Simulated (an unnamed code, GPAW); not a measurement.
# Geometry or basis: what sets the conductance of butane-1,4-diamine between two Ag chains, part 2 of 4

Wanted: T(E) of butane-1,4-diamine between two Ag chains at a relaxed geometry in two programs, beside the unrelaxed structure.

GPAW 26.7.0 and the unnamed code; unnamed-code plane waves; relaxation of the junction with the lead ends held; PAW set soft_1 (the session's first sound run).

So far. Step 2 (Relaxation): The relaxation lowered the energy of the cell by 1.51 eV.

## Step 3: Plane waves, PBE

A plane-wave run comes first: its basis does not favour the atoms, so it serves as the reference for the orbital bases.

This step: unnamed-code plane waves; Landauer transmission by layers, zero bias; PAW set soft_1 (unnamed code).

Input file input.yaml:

```yaml
crystal:
  lattice:
    - [9.2748233239, 0.0, 0.0]
    - [0.0, 9.0, 0.0]
    - [0.0, 0.0, 44.5197469151]
  atoms:
    - { symbol: Ag, position: [0.5, 0.5, 0.0298743837] }
    - { symbol: Ag, position: [0.5, 0.5, 0.089623151] }
    - { symbol: Ag, position: [0.5, 0.5, 0.1493719183] }
    - { symbol: Ag, position: [0.5, 0.5, 0.2091206857] }
    - { symbol: Ag, position: [0.5, 0.5, 0.268869453] }
    - { symbol: Ag, position: [0.6237348265, 0.5081902003, 0.3241592929] }
    - { symbol: Ag, position: [0.5332295928, 0.5041869402, 0.3797865128] }
    - { symbol: "N", position: [0.4374501613, 0.5011583943, 0.4292713738] }
    - { symbol: H, position: [0.3697850674, 0.5909487123, 0.4295981271] }
    - { symbol: H, position: [0.3723354744, 0.4093740433, 0.4293907814] }
    - { symbol: H, position: [0.6002011071, 0.600576655, 0.4547791941] }
    - { symbol: H, position: [0.6025543947, 0.4048823109, 0.4546083016] }
    - { symbol: C, position: [0.5307705581, 0.5017920269, 0.4562163952] }
    - { symbol: C, position: [0.4501950596, 0.5001253638, 0.4863452422] }
    - { symbol: H, position: [0.3778430465, 0.5972719407, 0.4874295072] }
    - { symbol: H, position: [0.3801681569, 0.4011318445, 0.4872570863] }
    - { symbol: H, position: [0.6234573921, 0.4036791266, 0.5126153057] }
    - { symbol: H, position: [0.621084934, 0.5998169873, 0.5127950239] }
    - { symbol: C, position: [0.5510757548, 0.5008076557, 0.5137031581] }
    - { symbol: C, position: [0.4704703784, 0.4990863219, 0.5438264756] }
    - { symbol: H, position: [0.4010736913, 0.4002680652, 0.5452560427] }
    - { symbol: H, position: [0.3986428366, 0.5959754925, 0.5454315185] }
    - { symbol: H, position: [0.6315234471, 0.4100226673, 0.5704376052] }
    - { symbol: H, position: [0.6287966994, 0.5915702363, 0.5706670538] }
    - { symbol: "N", position: [0.563768512, 0.4997261456, 0.570776359] }
    - { symbol: Ag, position: [0.4675462412, 0.4964346638, 0.6202115719] }
    - { symbol: Ag, position: [0.3767031762, 0.4922367941, 0.6758065365] }
    - { symbol: Ag, position: [0.5, 0.5, 0.731130547] }
    - { symbol: Ag, position: [0.5, 0.5, 0.7908793143] }
    - { symbol: Ag, position: [0.5, 0.5, 0.8506280817] }
    - { symbol: Ag, position: [0.5, 0.5, 0.910376849] }
    - { symbol: Ag, position: [0.5, 0.5, 0.9701256163] }
kpoints:
  mp_grid: { grid: [1, 1, 2] }
hamiltonian:
  xc: pbe
  pseudopotentials: { kind: paw, paw: { folder: soft_1 } }
scf:
  occupations: { method: fermi_dirac, width: 0.1 }
output:
  transmission:
    leads: [[0, 1]]
    e_range: [-2, 2]
    de: 0.025
    kmesh: [1, 1]
    reduced_basis: true
  write_potential: true
  write_density: true
  volumetric_format: npy
  elf: true
```

Command:

```console
$ dft run input.yaml --threads 4 --pin off --max-ram 8192MiB --backend cpu --events-out ev --progress --plain --runs-dir out
```

Numbers of over 12 decimals in the logs are rounded to 6 here.

What it wrote:

```text
[...]
Crystal: 32 atoms, lattice volume = 3716.215 Å³
Basis set: ecut = 420 eV, 72661 PW (Γ)
Bands: 184, of which v1, the nominal top of the filled ones, is band 152 counted from 1 (151 counted from 0)
Symmetry: 1 space group operations
[...]
k-points: 2
[...]
SCF iter   1: F=—  HF=-108225.207102 eV  |F-HF|=—  |Δ(HF+E_count)|=         —  Δρ=2.59e-2  dr2=2.97e1  ethr=3.10e-3  ⟨swp⟩=10.5  Hψ=1806  notcnv=0  defer=1
[...]
SCF iter  11: F=-108215.354828 eV  HF=-108215.354828 eV  |F-HF|=1.98e-8  |Δ(HF+E_count)|=   1.30e-7  Δρ=9.57e-7  dr2=6.17e-8  ethr=3.29e-11  ⟨swp⟩=20.0  Hψ=2181  notcnv=0
SCF 1 converged in 11 iterations: F = -108215.354828 eV  dr2 = 6.17e-8
[...]
transmission: 56 of 336 steps passed
transmission: 112 of 336 steps passed
[...]
transmission: 336 of 336 steps passed
WARN: The output density's exchange-correlation potential varies sharply where the density is thin. Do not read a vacuum level from v_tot or v_xc, or from such a field of the output density. On a cell that repeats whose density bears no net charge and no dipole along the vacuum's axis use v_es (v_loc + v_h of the components); under efield.dipole_correction with no amplitude use v_es + v_field, which holds any externa [...]
SCF converged after 11 iterations
Free energy (F): -108215.354828 eV
[...]
Internal energy: -108215.189763 eV  (E = F + TS)
E sigma→0 (E₀):  -108215.272296 eV
Entropy (-TS):   -0.165064 eV (-5.158 meV/atom)
Fermi energy:    -2.682800 eV
[...]
--- Band table (eV) ---
  k-point 0: bands = [... 148 lower, -3.6241, -3.4327, -3.1908, -2.8720, -2.4995, -2.0057, -1.5109, -1.2583, ... 28 higher]
  k-point 1: bands = [... 148 lower, -3.6213, -3.4370, -3.1850, -2.8795, -2.4904, -2.0159, -1.5195, -1.1238, ... 28 higher]
--- Transmission ---
  basis      : 733 plane waves across, 56 finite elements along
  points     : 1, standing for a mesh of 1 x 1
  filling    : by the input's occupations and mesh, since the crystals that have channels conduct as metals do. If one of these is a semiconductor, that mesh has misplaced its level
  energies   : 161 from -2.000000 to 2.000000 eV about the Fermi level, 0.025000 eV apart; the leads are filled to 0.000000 eV, and channels, transmission and decay are at 0.000000 eV
  crystal 0  : Ag1, at the sites [0, 1], period 2.6600 Å, over 26.60 Å; its Hamiltonian steps by up to 6.6 meV
    offset         : up to 0.0000 Å between an atom of the period and one for which it stands
    filled         : 10.8 meV over the level at which it is neutral
    channels       : 1.000000e0 a spin
    conductance    : 9.2821e13 S/m² at 300 K; may be off by some 0.0 % by where its bands' edges are placed, 0.0 % from the distance to neutral
  junction   : crystal 0 to crystal 0, 0.70 to 42.56 Å
    transmission   : 1.188747e-3 a spin
    error estimate : 9.661462e-8 a spin from the reduction of the transverse basis, at the most 3.768300e-4 at 1.575000 eV
    conductance    : 1.1008e11 S/m² at 300 K (1.1008e11 on every other energy)
    error estimate : 0.0 % from the energy spacing and 0.0 % from band edges of the leads and from resonances (wavevectors taken as independent; lower de), 0.0 % from the reduction of the transverse basis, 0.5 % from the steps of its leads' Hamiltonians or their offsets (lay more layers), 0.4 % from the distance to neutral
    resistance     : 9.0738e0 Ω µm² beyond half of each lead's own
```

Wall time 3.5 min (4 threads of Arm Neoverse V1, shared host); peak memory 6.1 GiB.

In the SCF lines HF is the Harris–Foulkes energy and dr2 the Hartree energy of the density residual, in eV; the loop may stop once dr2 is under the threshold and the program's other checks hold. Hψ counts applications of the Hamiltonian.

This step gave:

| Quantity | Value |
| --- | --- |
| free energy | -108215.3548 eV |
| lead level | 0 eV from the Fermi level |
| transmission at the Fermi level (one spin) | 0.001189 |
| open channels of the lead at the Fermi level (one spin) | 1 |
| step of the potential along the lead | 6.6 meV |
| offset of the lead | 0 Å |
| filling of the lead less its bulk value, in size | 10.8 meV |
| conductance | 0.001186 G₀ |

One spin. Transmission, zone mean against energy, zero at the Fermi level:

```
energy (eV)  transmission, zone mean
     -2.000                   4.4e-6
     -1.800                   2.8e-8
     -1.600                        0
     -1.400                        0
     -1.200                        0
     -1.000                   6.6e-4
     -0.800                   9.2e-4
     -0.600                  0.00103
     -0.400                  0.00110
     -0.200                  0.00121
      0.000                  0.00119
      0.200                  0.00107
      0.400                   9.9e-4
      0.600                   9.7e-4
      0.800                   8.7e-4
      1.000                   2.9e-4
      1.200                  0.00257
      1.400                    0.249
      1.525                    0.998
      1.600                    0.922
      1.800                    0.925
      2.000                    0.992
```

One spin. Table of open channels, zone mean by energy, zero at the Fermi level:

energy (eV), open channels, zone mean and a bar:
```
   -2.000       3.00 ##############################
   -1.900       1.00 ##########
   -1.800       1.00 ##########
   -1.700       0.00 
   -1.600       0.00 
   -1.500       0.00 
   -1.400       0.00 
   -1.300       0.00 
   -1.200       0.00 
   -1.100       1.00 ##########
   -1.000       1.00 ##########
   -0.900       1.00 ##########
   -0.800       1.00 ##########
   -0.700       1.00 ##########
   -0.600       1.00 ##########
   -0.500       1.00 ##########
   -0.400       1.00 ##########
   -0.300       1.00 ##########
   -0.200       1.00 ##########
   -0.100       1.00 ##########
    0.000       1.00 ##########
    0.100       1.00 ##########
    0.200       1.00 ##########
    0.300       1.00 ##########
    0.400       1.00 ##########
    0.500       1.00 ##########
    0.600       1.00 ##########
    0.700       1.00 ##########
    0.800       1.00 ##########
    0.900       1.00 ##########
    1.000       1.00 ##########
    1.100       1.00 ##########
    1.200       1.00 ##########
    1.300       1.00 ##########
    1.400       1.00 ##########
    1.500       1.00 ##########
    1.600       1.00 ##########
    1.700       1.00 ##########
    1.800       1.00 ##########
    1.900       1.00 ##########
    2.000       1.00 ##########
```

Crystal 0, spin -, k parallel (0, 0); distinct values, listed up to 1.5 1/Å. Im kz of the slowest decaying states against energy, zero at the Fermi level:

```
energy (eV)  decay 1 (Å⁻¹)  decay 2 (Å⁻¹)  decay 3 (Å⁻¹)  decay 4 (Å⁻¹)
     -2.000          0.583          0.777          0.777           1.33
     -1.800          0.193          0.193          0.512          0.872
     -1.600          0.198          0.282          0.282          0.429
     -1.400          0.297          0.328          0.340          0.340
     -1.200          0.183          0.371          0.383          0.383
     -1.000          0.417          0.417          0.432           1.10
     -0.800          0.443          0.443          0.485           1.13
     -0.600          0.464          0.464          0.533           1.17
     -0.400          0.480          0.480          0.575           1.16
     -0.200          0.492          0.492          0.613           1.14
      0.000          0.500          0.500          0.648           1.11
      0.200          0.505          0.505          0.679           1.09
      0.400          0.507          0.507          0.707           1.06
      0.600          0.506          0.506          0.733           1.04
      0.800          0.501          0.502          0.756           1.01
      1.000          0.494          0.495          0.777          0.984
      1.200          0.483          0.484          0.797          0.956
      1.400          0.470          0.471          0.815          0.927
      1.600          0.452          0.453          0.831          0.897
      1.800          0.431          0.432          0.846          0.866
      2.000          0.405          0.407          0.834          0.860
```

Crystal 0, spin -, k parallel (0, 0). Table of Re kz of states that move upwards by energy, zero at the Fermi level:

```
energy (eV)  channel 1 (Å⁻¹)  channel 2 (Å⁻¹)  channel 3 (Å⁻¹)
     -2.000           -0.105           -0.105            0.940
     -1.900            0.997                -                -
     -1.800             1.08                -                -
     -1.700                -                -                -
     -1.600                -                -                -
     -1.500                -                -                -
     -1.400                -                -                -
     -1.300                -                -                -
     -1.200                -                -                -
     -1.100           0.0526                -                -
     -1.000            0.196                -                -
     -0.900            0.271                -                -
     -0.800            0.327                -                -
     -0.700            0.375                -                -
     -0.600            0.416                -                -
     -0.500            0.452                -                -
     -0.400            0.485                -                -
     -0.300            0.515                -                -
     -0.200            0.543                -                -
     -0.100            0.569                -                -
      0.000            0.593                -                -
      0.100            0.616                -                -
      0.200            0.637                -                -
      0.300            0.658                -                -
      0.400            0.677                -                -
      0.500            0.696                -                -
      0.600            0.714                -                -
      0.700            0.731                -                -
      0.800            0.747                -                -
      0.900            0.763                -                -
      1.000            0.779                -                -
      1.100            0.794                -                -
      1.200            0.809                -                -
      1.300            0.823                -                -
      1.400            0.837                -                -
      1.500            0.851                -                -
      1.600            0.864                -                -
      1.700            0.877                -                -
      1.800            0.890                -                -
      1.900            0.903                -                -
      2.000            0.915                -                -
```

The electrostatic potential energy of an electron (with the applied field's), less the Fermi level, planar mean oscillates, so the rows of the table below give means over windows of 1 Å about each position, cut where the curve ends. Its first 14 maxima inside the range that stand out by 2 % of the span (Å: eV): 2.7: 4.81, 5.3: 4.81, 8.0: 4.73, 10.5: 4.66, 13.2: 4.23, 15.6: 3.96, 18.0: 2.91, 19.7: 1.64, 20.9: 1.77, 22.3: 1.54, 23.6: 1.77, 24.8: 1.64, 26.6: 2.91, 28.9: 3.96. Its first 14 minima: 1.5: 3.79, 3.9: 3.78, 6.8: 3.74, 9.3: 3.69, 12.2: 3.44, 14.7: 3.18, 17.2: 2.37, 19.1: 1.10, 20.3: 0.823, 21.7: 0.742, 22.9: 0.742, 24.2: 0.824, 25.4: 1.10, 27.3: 2.37.

The electrostatic potential energy of an electron (with the applied field's), less the Fermi level, planar mean by z; means over each step:

z (Å), electrostatic potential energy of an electron (with the applied field's), less the Fermi level, planar mean (eV) and a bar from the least value:
```
        0       4.71 ##############################
        1       3.96 ########################
        2       4.24 ##########################
        3       4.54 #############################
        4       3.83 #######################
        5       4.56 #############################
        6       4.20 ##########################
        7       3.91 #######################
        8       4.62 #############################
        9       3.84 #######################
       10       4.15 #########################
       11       4.34 ###########################
       12       3.51 ####################
       13       4.05 ########################
       14       3.45 ###################
       15       3.47 ####################
       16       3.52 ####################
       17       2.49 ###########
       18       2.76 ##############
       19       1.58 ####
       20       1.22 #
       21       1.46 ###
       22       1.14 
       23       1.15 
       24       1.24 #
       25       1.37 ##
       26       2.31 ##########
       27       2.58 ############
       28       2.85 ##############
       29       3.78 ######################
       30       3.24 ##################
       31       3.91 #######################
       32       3.71 ######################
       33       3.78 ######################
       34       4.53 ############################
       35       3.78 ######################
       36       4.27 ##########################
       37       4.37 ###########################
       38       3.82 ######################
       39       4.63 #############################
       40       4.11 #########################
       41       4.05 ########################
       42       4.66 ##############################
       43       3.87 #######################
       44       4.33 ###########################
```

The valence density, planar mean oscillates, so the rows of the table below give means over windows of 2.52 Å about each position, cut where the curve ends. Its first 14 maxima inside the range that stand out by 2 % of the span (Å: e/Å³): 1.3: 0.232, 4.0: 0.232, 6.7: 0.231, 9.3: 0.231, 12.0: 0.230, 14.4: 0.231, 16.9: 0.232, 19.1: 0.0827, 20.2: 0.0676, 21.7: 0.0685, 22.9: 0.0685, 24.3: 0.0676, 25.4: 0.0827, 27.6: 0.232. Its first 14 minima: 2.7: 0.0108, 5.3: 0.0111, 8.0: 0.0107, 10.7: 0.0115, 13.2: 0.0132, 15.7: 0.0154, 18.1: 0.0136, 19.7: 0.0514, 20.9: 0.0398, 22.3: 0.0510, 23.6: 0.0398, 24.8: 0.0514, 26.4: 0.0136, 28.8: 0.0154.

The valence density, planar mean by z; means over each step:

```
z (Å)  valence density, planar mean (e/Å³)
 1.26                               0.0897
 3.78                               0.0896
 6.30                               0.0894
 8.82                               0.0888
11.34                               0.0881
13.86                               0.0916
16.38                               0.0918
18.90                               0.0476
21.42                               0.0556
23.94                               0.0564
26.46                               0.0782
28.98                               0.0949
31.50                               0.0947
34.02                               0.0790
36.54                               0.0778
39.06                               0.0788
41.58                               0.0808
44.10                                0.118
```

ELF in the ca plane at fractional y = 0.492, with atoms of Ag and N and C within 0.2 Å of it. It is the smooth field of the valence electrons, not physical close to the nuclei.

Values, 13 rows by 16 columns, each cell a mean:
```
0.00 0.00 0.00 0.01 0.04 0.05 0.07 0.07 0.01 0.00 0.00 0.00 0.00 0.00 0.00 0.00
0.01 0.01 0.01 0.04 0.09 0.11 0.12 0.10 0.02 0.00 0.00 0.00 0.00 0.00 0.00 0.00
0.05 0.06 0.05 0.09 0.16 0.17 0.19 0.14 0.04 0.00 0.01 0.00 0.02 0.01 0.01 0.03
0.13 0.15 0.12 0.15 0.34 0.22 0.22 0.18 0.06 0.04 0.12 0.01 0.15 0.13 0.07 0.20
0.18 0.20 0.20 0.24 0.61 0.30 0.25 0.27 0.09 0.16 0.50 0.08 0.45 0.41 0.21 0.61
0.22 0.35 0.40 0.23 0.48 0.27 0.45 0.49 0.21 0.36 0.44 0.41 0.48 0.50 0.56 0.47
0.25 0.46 0.56 0.18 0.24 0.22 0.43 0.43 0.58 0.73 0.56 0.63 0.75 0.73 0.41 0.73
0.21 0.28 0.34 0.14 0.18 0.19 0.24 0.20 0.57 0.51 0.37 0.46 0.43 0.30 0.55 0.19
0.17 0.16 0.17 0.09 0.07 0.12 0.15 0.08 0.22 0.50 0.09 0.41 0.26 0.09 0.36 0.06
0.11 0.10 0.10 0.04 0.01 0.05 0.08 0.02 0.03 0.12 0.02 0.09 0.06 0.01 0.06 0.01
0.04 0.04 0.04 0.01 0.00 0.01 0.03 0.00 0.00 0.01 0.01 0.01 0.01 0.00 0.00 0.00
0.01 0.01 0.01 0.00 0.00 0.00 0.01 0.00 0.00 0.00 0.00 0.00 0.00 0.00 0.00 0.00
0.00 0.00 0.00 0.00 0.01 0.01 0.02 0.02 0.00 0.00 0.00 0.00 0.00 0.00 0.00 0.00
```
Columns run along c (16.0 Å, from fractional 0.22 to 0.58 of the cell), rows up along a (9.3 Å). Atoms in or near the plane, at fractional coordinates: Ag at (0.27, 0.50), Ag at (0.32, 0.62), Ag at (0.38, 0.53), N at (0.43, 0.44), C at (0.46, 0.53), C at (0.49, 0.45), C at (0.51, 0.55), C at (0.54, 0.47), N at (0.57, 0.56).

Valence density in the ca plane at fractional y = 0.492, with atoms of Ag and N and C within 0.2 Å of it. It is the smooth field of the valence electrons, not physical close to the nuclei.

Values in e/Å³, 13 rows by 16 columns, each cell a mean:
```
 0  0  0  0  0  0  0  0  0  0  0  0  0  0  0  0
 0  0  0  0  0  0  0  0  0  0  0  0  0  0  0  0
 0  0  0  0  0  0  0  0  0  0  0  0  0  0  0  0
 0  0  0  2  0  0  0  0  0  0  0  0  0  0  0  0
 0  0  1 12  2  1  1  0  0  0  0  0  0  0  1  0
 2  4  1  6  1  6  7  0  0  1  0  1  1  1  3  1
 6 10  0  0  0  5  6  1  2  1  1  1  1  2  1  1
 1  2  0  0  0  0  0  1  2  0  1  1  0  1  0  0
 0  0  0  0  0  0  0  0  0  0  0  0  0  0  0  0
 0  0  0  0  0  0  0  0  0  0  0  0  0  0  0  0
 0  0  0  0  0  0  0  0  0  0  0  0  0  0  0  0
 0  0  0  0  0  0  0  0  0  0  0  0  0  0  0  0
 0  0  0  0  0  0  0  0  0  0  0  0  0  0  0  0
```
Columns run along c (16.0 Å, from fractional 0.25 to 0.61 of the cell), rows up along a (9.3 Å). Atoms in or near the plane, at fractional coordinates: Ag at (0.27, 0.50), Ag at (0.32, 0.62), Ag at (0.38, 0.53), N at (0.43, 0.44), C at (0.46, 0.53), C at (0.49, 0.45), C at (0.51, 0.55), C at (0.54, 0.47), N at (0.57, 0.56).

(Continued in part 3 of 4.)

[Logs are printed without paths, hosts, clocks, repeated set-up lines and the standing remarks that a program may print on its own settings, such as how far it seeks lower states.]

[Hosts, paths, dates, database ids (printed as entryN), source tags and the programs' standing remarks are cut or masked in the printed files.]
